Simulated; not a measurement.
Records of electronic-structure calculations.

```json
{"subject": "5-layer 1T-TiSe2 (AA) in a perpendicular field", "lattice_ang": [[3.4802, 0.0, 0.0], [-1.7401, 3.0139, -0.0], [0.0, 0.0, 44.6887]], "atoms": [["Se", 0.6667, 0.3333, 0.2014], ["Ti", 1.0, 1.0, 0.2365], ["Se", 0.3333, 0.6667, 0.2713], ["Se", 0.6667, 0.3333, 0.3337], ["Ti", 1.0, 1.0, 0.3685], ["Se", 0.3333, 0.6667, 0.4033], ["Se", 0.6667, 0.3333, 0.4652], ["Ti", 1.0, 1.0, 0.5], ["Se", 0.3333, 0.6667, 0.5348], ["Se", 0.6667, 0.3333, 0.5967], ["Ti", 0.0, 0.0, 0.6315], ["Se", 0.3333, 0.6667, 0.6663], ["Se", 0.6667, 0.3333, 0.7287], ["Ti", 0.0, 0.0, 0.7635], ["Se", 0.3333, 0.6667, 0.7986]], "method": "plane-wave DFT, PBE-D3(BJ), built-in PAW (and 1 further level or step)", "program": "unnamed code", "settings_of_one_run": "cutoff 420 eV, 18×18×1 k-mesh, Fermi-Dirac occupations, smearing width 0.02585 eV, 5 layers, stack 5-layer 1T-TiSe2 (AA), PAW set soft 2", "cost": "9 runs, 25 min in all on 8 threads of Arm Neoverse V2, shared host (the runs of this entry)", "notes": "The program’s warnings: xc potential rough in thin density. The main runs have no spin polarisation; a magnetic state could lie lower and would change these results. Spin-orbit coupling is left out.", "results": {"gap_without_field": "none", "work_function_upper_face": "5.31 eV", "equivalent_conductor_thickness_atoms_held": "28.8 Å"}}
```

[Logs are printed without paths, hosts, clocks, repeated set-up lines and the standing remarks that a program may print on its own settings, such as how far it seeks lower states.]

[Hosts, paths, dates, database ids (printed as entryN), source tags and the programs' standing remarks are cut or masked in the printed files.]

[Maps of the electrostatic potential energy from the program leave out the sawtooth potential of an applied field or a dipole correction, so their vacuum need not be flat; planar profiles and work functions include it.]
